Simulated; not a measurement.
# BaTiO3 in Amm2, a phase reached by a soft mode: following an unstable mode

Aim: this structure of BaTiO3 in Amm2, a phase reached by a soft mode is to be tested for unstable modes, and one is followed downhill.

Calculated with an electronic-structure code; DFT LDA, scalar-relativistic, plane waves, PAW; PAW set soft_1.

The database entry behind the starting cell differs from later determinations by our own check (c/a about 0.6 % short), so it need not match the best structure at ambient conditions.

## 1. Starting point

It takes space group Amm2 (No. 38, orthorhombic). Conventional cell: a = 3.924 Å, b = 5.588 Å, c = 5.598 Å, α = 90.00°, β = 90.00°, γ = 90.00°. Nearest to Ba lie 12 O at 2.73 to 2.86 Å. Nearest to Ti lie 6 O at 1.88 to 2.08 Å. O has 2 Ti at 1.88 to 2.08 Å and 4 Ba at 2.76 to 2.82 Å nearest. Nearest to O lie 2 Ti at 1.97 Å and 4 Ba at 2.73 to 2.86 Å. Farther neighbours and most contacts between anions are not listed.

## 2. Linear response at the zone centre

This phase was reached earlier by freezing in an unstable mode of a structure of higher symmetry and relaxing. Its zone-centre modes can show that it is still unstable.

The input, input.yaml:

```yaml
crystal:
  lattice:
    - [3.9241509203, 0.0, 0.0]
    - [0.0, 2.794035898, 2.7989924831]
    - [0.0, -2.794035898, 2.7989924831]
  atoms:
    - { symbol: Ba, position: [0.0, 0.9971361214, 0.9971361214] }
    - { symbol: Ti, position: [0.5, 0.5071293933, 0.5071293933] }
    - { symbol: O, position: [0.5, 0.4865303344, 0.980974173] }
    - { symbol: O, position: [0.5, 0.980974173, 0.4865303344] }
    - { symbol: O, position: [0.0, 0.4854086846, 0.4854086846] }
kpoints:
  mp_grid: { grid: [8, 8, 8] }
hamiltonian:
  xc: lda
  pseudopotentials: { kind: paw, paw: { folder: soft_1 }, xc_functional: pbe }
scf:
  occupations: { method: fixed }
output:
  eigenvalues: true
phonons:
  method: dfpt
  dielectric: true
  rigid_motions: translations
  raman: true
```

Started as:

```console
$ dft run input.yaml --threads 4 --pin off --max-ram 10240MiB --backend cpu --events-out ev --progress --plain --runs-dir out
```

Numbers of over 12 decimals in the logs are rounded to 6 here.

What it wrote:

```text
Engine: dft, aarch64-unknown-linux-gnu
Pseudopotentials: kind: paw
Pseudopotential: Ba, paw, valence charge 10, recommended cutoff 420 eV (normal), soft_1/Ba.paw
Pseudopotential: Ti, paw, valence charge 12, recommended cutoff 420 eV (normal), soft_1/Ti.paw
Pseudopotential: O, paw, valence charge 6, recommended cutoff 420 eV (normal), soft_1/O.paw
Functional definition: SPW92
  exchange = slater_x
  correlation = pw_c
Crystal: 5 atoms, lattice volume = 61.378 Å³
Basis set: ecut = 420 eV, 1213 PW (Γ), exchange–correlation on 54×54×54 points (8 copies of the dense FFT grid, shifted against one another)
Bands: 25, of which v1, the nominal top of the filled ones, is band 20 counted from 1 (19 counted from 0)
Symmetry: 4 space group operations
k-points: 260 of 512 (irreducible under 1 space group operation, time reversal used)
Non-local potential: Ba, projectors of the file, l = 0: 3, l = 1: 2, l = 2: 2, l = 3: 2
Non-local potential: Ti, projectors of the file, l = 0: 3, l = 1: 2, l = 2: 3, l = 3: 1
Non-local potential: O, projectors of the file, l = 0: 2, l = 1: 2, l = 2: 1
PAW form: soft (Blöchl's): semilocal exchange-correlation on the pseudo side does not see the compensation charge
PAW frozen core: Ba, regenerated for the run's functional, and the local potential with it (the file was generated under x = pbe(κ = 0.804, μ = 0.219515), c = pbe(β = 0.066725))
PAW frozen core: Ti, regenerated for the run's functional, and the local potential with it (the file was generated under x = pbe(κ = 0.804, μ = 0.219515), c = pbe(β = 0.066725))
PAW frozen core: O, regenerated for the run's functional, and the local potential with it (the file was generated under x = pbe(κ = 0.804, μ = 0.219515), c = pbe(β = 0.066725))
PAW one-centre angular grid: Ba, 194 points (default); XC on 64 Gauss nodes
PAW one-centre angular grid: Ti, 590 points (default); XC on 64 Gauss nodes
PAW one-centre angular grid: O, 110 points (default); XC on 64 Gauss nodes
Initial density: superposition of atomic densities (chi_scale 0.1, normalization cell, long waves kept (reshape's long-wave potential 0.00 eV rms))
Initial wavefunctions: pseudopotential atomic-orbital guess
Functional: x = slater, c = lda
SCF iter   1: F=—  HF=-9905.107254 eV  |F-HF|=—  |Δ(HF+E_count)|=         —  Δρ=5.42e-2  dr2=1.87e0  ethr=3.10e-3  ⟨swp⟩=4.8  Hψ=25291  notcnv=0  defer=548
preconditioner: auto → Resta (q_TF=auto, 2.540 Å⁻¹)  ε∞=5.3  [insulator: Δε(μ)=2.362 eV  Ē_g=12.946 eV  n_scr=18 (ndim 8)  ℏωp=26.8 eV  f_vac=0.000  ε∞_Penn≈5.3]
SCF iter   2: F=—  HF=-9904.730413 eV  |F-HF|=—  |Δ(HF+E_count)|=   3.77e-1  Δρ=2.30e-2  dr2=4.13e-1  ethr=3.10e-3  ⟨swp⟩=2.8  Hψ=13147  notcnv=0  defer=282
SCF iter   3: F=—  HF=-9904.652983 eV  |F-HF|=—  |Δ(HF+E_count)|=   7.74e-2  Δρ=9.34e-3  dr2=5.25e-2  ethr=1.03e-3  ⟨swp⟩=2.0  Hψ=11149  notcnv=0  defer=552
SCF iter   4: F=—  HF=-9904.648981 eV  |F-HF|=—  |Δ(HF+E_count)|=   4.00e-3  Δρ=8.85e-3  dr2=4.80e-2  ethr=1.31e-4  ⟨swp⟩=2.8  Hψ=11703  notcnv=0  defer=565
SCF iter   5: F=—  HF=-9904.639902 eV  |F-HF|=—  |Δ(HF+E_count)|=   9.08e-3  Δρ=1.36e-3  dr2=8.25e-4  ethr=1.20e-4  ⟨swp⟩=2.0  Hψ=9642  notcnv=0  defer=616
SCF iter   6: F=—  HF=-9904.640024 eV  |F-HF|=—  |Δ(HF+E_count)|=   1.21e-4  Δρ=2.29e-4  dr2=2.68e-5  ethr=2.06e-6  ⟨swp⟩=2.3  Hψ=9288  notcnv=0  defer=616
SCF iter   7: F=—  HF=-9904.640027 eV  |F-HF|=—  |Δ(HF+E_count)|=   3.68e-6  Δρ=2.02e-4  dr2=1.99e-5  ethr=6.71e-8  ⟨swp⟩=2.0  Hψ=10120  notcnv=0  defer=292
SCF iter   8: F=—  HF=-9904.640025 eV  |F-HF|=—  |Δ(HF+E_count)|=   2.42e-6  Δρ=2.76e-5  dr2=3.70e-7  ethr=4.98e-8  ⟨swp⟩=2.0  Hψ=9591  notcnv=0  defer=260
SCF iter   9: F=—  HF=-9904.640024 eV  |F-HF|=—  |Δ(HF+E_count)|=   1.27e-6  Δρ=4.59e-6  dr2=8.93e-9  ethr=9.24e-10  ⟨swp⟩=2.2  Hψ=10505  notcnv=0  defer=262
SCF iter  10: F=—  HF=-9904.640024 eV  |F-HF|=—  |Δ(HF+E_count)|=   2.57e-9  Δρ=1.01e-6  dr2=5.75e-10  ethr=2.23e-11  ⟨swp⟩=2.6  Hψ=10788  notcnv=0  defer=262
SCF iter  11: F=-9904.640024 eV  HF=-9904.640024 eV  |F-HF|=0.00e0  |Δ(HF+E_count)|=  6.91e-11  Δρ=1.17e-7  dr2=1.02e-11  ethr=1.00e-12  ⟨swp⟩=11.8  Hψ=41266  notcnv=0
SCF 1 converged in 11 iterations: F = -9904.640024 eV  dr2 = 1.02e-11
  greatest PAW one-centre occupation: 0.998 electrons in one spin orbital (limit 2), on the Ti atom at site 1 (counted from 0), in its partial waves of l = 0
NSCF: frozen V_eff on 2 k-points
DFPT response loops at Γ: preconditioner auto → none (the input reference at scf.mixing.eps_inf says where Resta's filter doesn't serve); β = 0.50; Broyden in place of MSR1
── the response to a field inside a basis, on 8×8×8 k-points: an SCF that follows is theirs, and a resumed run solves both again ──
Bands: 21, of which v1, the nominal top of the filled ones, is band 20 counted from 1 (19 counted from 0)
k-points: 80 of 512 (time reversal used)
Initial density: handed on by an earlier stage of this run
Initial wavefunctions: pseudopotential atomic-orbital guess (no wavefunctions were taken with the density)
Eigensolver: Dense (80 Hₖ)
SCF iter   1: F=—  HF=-9904.636586 eV  |F-HF|=—  |Δ(HF+E_count)|=         —  Δρ=4.73e-4  dr2=2.52e-5  ethr=1.00e-1
preconditioner: auto → Resta (q_TF=auto, 2.540 Å⁻¹)  ε∞=7.2  [insulator: Δε(μ)=2.239 eV  Ē_g=10.754 eV  n_scr=18 (ndim 8)  ℏωp=26.8 eV  f_vac=0.000  ε∞_Penn≈7.2]
SCF iter   2: F=—  HF=-9904.636580 eV  |F-HF|=—  |Δ(HF+E_count)|=   6.16e-6  Δρ=2.13e-4  dr2=1.08e-5  ethr=6.30e-8
SCF iter   3: F=—  HF=-9904.636578 eV  |F-HF|=—  |Δ(HF+E_count)|=   1.47e-6  Δρ=1.13e-4  dr2=2.19e-6  ethr=2.69e-8
SCF iter   4: F=—  HF=-9904.636578 eV  |F-HF|=—  |Δ(HF+E_count)|=   4.69e-7  Δρ=1.45e-5  dr2=7.41e-8  ethr=5.47e-9
SCF iter   5: F=—  HF=-9904.636578 eV  |F-HF|=—  |Δ(HF+E_count)|=   1.66e-8  Δρ=3.21e-6  dr2=7.59e-9  ethr=1.85e-10
SCF iter   6: F=—  HF=-9904.636578 eV  |F-HF|=—  |Δ(HF+E_count)|=   1.22e-9  Δρ=2.97e-6  dr2=4.39e-9  ethr=1.90e-11
SCF iter   7: F=—  HF=-9904.636578 eV  |F-HF|=—  |Δ(HF+E_count)|=  9.33e-10  Δρ=4.57e-7  dr2=1.18e-10  ethr=1.10e-11
SCF iter   8: F=-9904.636578 eV  HF=-9904.636578 eV  |F-HF|=0.00e0  |Δ(HF+E_count)|=  1.82e-11  Δρ=7.33e-8  dr2=3.39e-12  ethr=1.00e-12
SCF 1 converged in 8 iterations: F = -9904.636578 eV  dr2 = 3.39e-12
DFPT response loops at Γ: mixed as the last ones told, above
DFPT response loops at Γ: mixed as the last ones told, above
SCF converged after 11 iterations
Free energy (F): -9904.640024 eV
Harris-Foulkes:  -9904.640024 eV  (|F-HF|=0.00e0)
Internal energy: -9904.640024 eV  (E = F + TS)
E sigma→0 (E₀):  -9904.640024 eV
Fermi energy:    10.516615 eV
--- Per-component energies (eV) ---
  E_band       = -125.041128
  E_kinetic    = 946.880431
  E_local      = -2134.427905  (includes V_loc(G=0)·N_el)
  E_nonlocal   = 321.385493
  E_hartree    = 820.323315
  E_xc         = -527.432630
  E_vxc        = -551.075246  (∫ρ·V_xc dr)
  E_paw        = -6474.050877  (= ΣΔE_a)
  E_vpaw       = -348.452726  (= ΣTr[D̂ρ^β])
  E_aug_tail   = 0.002233  (compensation charges beyond the density's cutoff)
  E_ewald      = -2858.219319
  E_core_change = 0.899235  (= ΣΔE_core)
  E_smearing   = -0.000000  (= −TS)
  E_closure    = -0.000000  (closes the sum)
  Σ components = -9904.640024   (vs F -9904.640024, Δ=0.00e0)
--- Band table (eV; the first three rows and the last of 260) ---
  k-point 0: bands = [... 16 lower, 9.2974, 10.2566, 10.2646, 10.3379, 12.5486, 12.6794, 12.7383, 15.0675, ... 1 higher]
  k-point 1: bands = [... 16 lower, 9.1787, 9.9360, 10.1663, 10.2530, 12.6197, 12.9278, 12.9713, 15.0761, ... 1 higher]
  k-point 2: bands = [... 16 lower, 8.8958, 9.3100, 9.9654, 10.0543, 12.6730, 13.5593, 13.5614, 15.0769, ... 1 higher]
  k-point 259: bands = [... 16 lower, 8.2203, 10.4324, 10.5066, 10.5166, 15.0478, 15.0689, 15.1219, 17.3963, ... 1 higher]
--- Phonons (Γ-DFPT): 12 representative perturbations + reference, on 260 of 512 k-points (Σ response iterations 37) ---
  k mesh reduced under 1 symmetry operation, with k and −k counted as one. Each operation leaves every solved perturbation unchanged. A smaller set is not considered because the run solves the response to a homogeneous field
  ASR residual: 8.370e-5 → 0.000e0 eV/Å²; symmetrization residual: 2.043e-5 eV/Å²
  ASR residual per site (eV/Å²): 5.12e-5 4.63e-5 2.35e-5 2.35e-5 8.37e-5
  Γ frequencies (cm⁻¹): -68.41 0.00 0.00 0.00 168.85 175.96 178.85 196.94 234.76 283.31 289.26 295.64 481.44 484.95 510.40
  ε∞ (high-frequency dielectric tensor):
        6.510254     0.000000     0.000000
        0.000000     6.314354     0.000000
        0.000000     0.000000     6.046712
  softest optical mode at Γ: -68.41 cm⁻¹; the repairs (sum rule, projections) moved no ω² at Γ by more than (2.58 cm⁻¹)²
  Born effective charges Z* (e; rows j = field, columns β = displacement):
    site 0:
         2.77098    0.00000    0.00000
         0.00000    2.81795   -0.00000
         0.00000    0.00000    2.79505
    site 1:
         7.09196    0.00000    0.00000
         0.00000    6.78206   -0.00000
         0.00000    0.00000    6.25541
    site 2:
        -2.11764    0.00000    0.00000
         0.00000   -3.76693    1.64163
        -0.00000    1.52539   -3.48646
    site 3:
        -2.11764    0.00000    0.00000
         0.00000   -3.76693   -1.64163
        -0.00000   -1.52539   -3.48646
    site 4:
        -5.62766    0.00000    0.00000
         0.00000   -2.06616   -0.00000
         0.00000    0.00000   -2.07755
  Z* charge neutrality: 1.214e-3 e pre-enforcement
  solved inside a basis spanned on kpoints, on 8×8×8 k-points: ε∞ is read to err by 2.7e-2, Z* by 3.4e-2 e (field_mesh: kpoints solves on kpoints); Z* is corrected for what the basis lacks
  Raman tensors (in the event stream and the table raman_tensors.tsv): an entry may err by 1.7e0 Å², one of the second-order susceptibility by 2.0e0 pm/V (basis, points and sum rule); their sum over the sites missed zero by 7.165e-5 Å² ahead of its enforcement
  optical modes at Γ without the LO–TO term, one row a degenerate level:
      ω (cm⁻¹)  modes    IR ((D/Å)²/amu)  static Raman (Å⁴/amu)  depolarisation
        -68.41      1            77.5981               117.2454           0.750
        168.85      1            32.7775                66.5551           0.750
        175.96      1             8.7521                22.2035           0.035
        178.85      1             1.5894                 0.2073           0.750
        196.94      1            37.7848               250.4005           0.750
        234.76      1            50.4049              1189.4121           0.031
        283.31      1             0.1025                 0.0799           0.750
        289.26      1             0.0000                15.5483           0.750
        295.64      1             0.0547                17.9873           0.750
        481.44      1             4.9464                12.4324           0.750
        484.95      1             7.6903                86.9450           0.750
        510.40      1             8.9518               727.1743           0.018
  optical modes at Γ + LO–TO along q̂ = [1.0000, 0.0000, 0.0000]:
      ω (cm⁻¹)  modes    IR ((D/Å)²/amu)  static Raman (Å⁴/amu)  depolarisation
        168.85      1            32.7775                66.5551           0.750
        175.96      1             8.7521                22.2035           0.035
        176.56      1             0.0143                 4.1353           0.750
        196.94      1            37.7848               250.4005           0.750
        234.76      1            50.4049              1189.4121           0.031
        283.31      1             0.1025                 0.0799           0.750
        289.26      1             0.0000                15.5483           0.750
        295.64      1             0.0547                17.9873           0.750
        453.66      1             3.8414                 0.0111           0.750
        484.95      1             7.6903                86.9450           0.750
        510.40      1             8.9518               727.1743           0.018
        686.43      1            80.2782                20.2327           0.750
  optical modes at Γ + LO–TO along q̂ = [0.0000, 1.0000, 0.0000]:
      ω (cm⁻¹)  modes    IR ((D/Å)²/amu)  static Raman (Å⁴/amu)  depolarisation
        -68.41      1            77.5981               117.2454           0.750
        175.96      1             8.7521                22.2035           0.035
        178.85      1             1.5894                 0.2073           0.750
        182.21      1             0.0122                22.1948           0.750
        234.76      1            50.4049              1189.4121           0.031
        283.17      1             0.0020                 0.9888           0.750
        289.26      1             0.0000                15.5483           0.750
        295.64      1             0.0547                17.9873           0.750
        450.33      1             3.3593                 0.9316           0.750
        481.44      1             4.9464                12.4324           0.750
        510.40      1             8.9518               727.1743           0.018
        705.52      1            74.9816               144.8092           0.750
  optical modes at Γ + LO–TO along q̂ = [0.0000, 0.0000, 1.0000]:
      ω (cm⁻¹)  modes    IR ((D/Å)²/amu)  static Raman (Å⁴/amu)  depolarisation
        -68.41      1            77.5981               117.2454           0.750
        168.85      1            32.7775                66.5551           0.750
        178.85      1             1.5894                 0.2073           0.750
        185.16      1             0.0333                75.9157           0.035
        196.94      1            37.7848               250.4005           0.750
        283.31      1             0.1025                 0.0799           0.750
        289.26      1             0.0000                15.5483           0.750
        295.58      1             0.0007                16.6096           0.676
        462.43      1             4.7485                30.8538           0.007
        481.44      1             4.9464                12.4324           0.750
        484.95      1             7.6903                86.9450           0.750
        700.15      1            63.3809               806.9658           0.017
```

Wall time 8.3 min (4 threads of Arm Neoverse V1, shared host); peak memory 2 GiB.

Numbers from this step:

```
gap on the k-mesh                                       : 2.032 eV
volume per atom                                         : 12.28 Å³
sum-rule residual before enforcement                    : 8.37e-5 eV/Å²
miss of the charge sum rule                             : 0.001214 e
estimated error of the dielectric tensor                : 0.02664
estimated error of the Born charges                     : 0.03371 e
point group                                             : mm2
highest optical mode at the zone centre (no LO-TO term) : 510.4 cm⁻¹
lowest optical zone-centre mode                         : -68.41 cm⁻¹
mean high-frequency dielectric constant                 : 6.290
largest Born charge (third of the trace)                : 6.710 e
top of the zone-centre spectrum with the field          : 705.5 cm⁻¹
```

[end of part 1 of 2]

[Logs are printed without paths, hosts, clocks, repeated set-up lines and the standing remarks that a program may print on its own settings, such as how far it seeks lower states.]

[Hosts, paths, dates, database ids (printed as entryN), source tags and the programs' standing remarks are cut or masked in the printed files.]
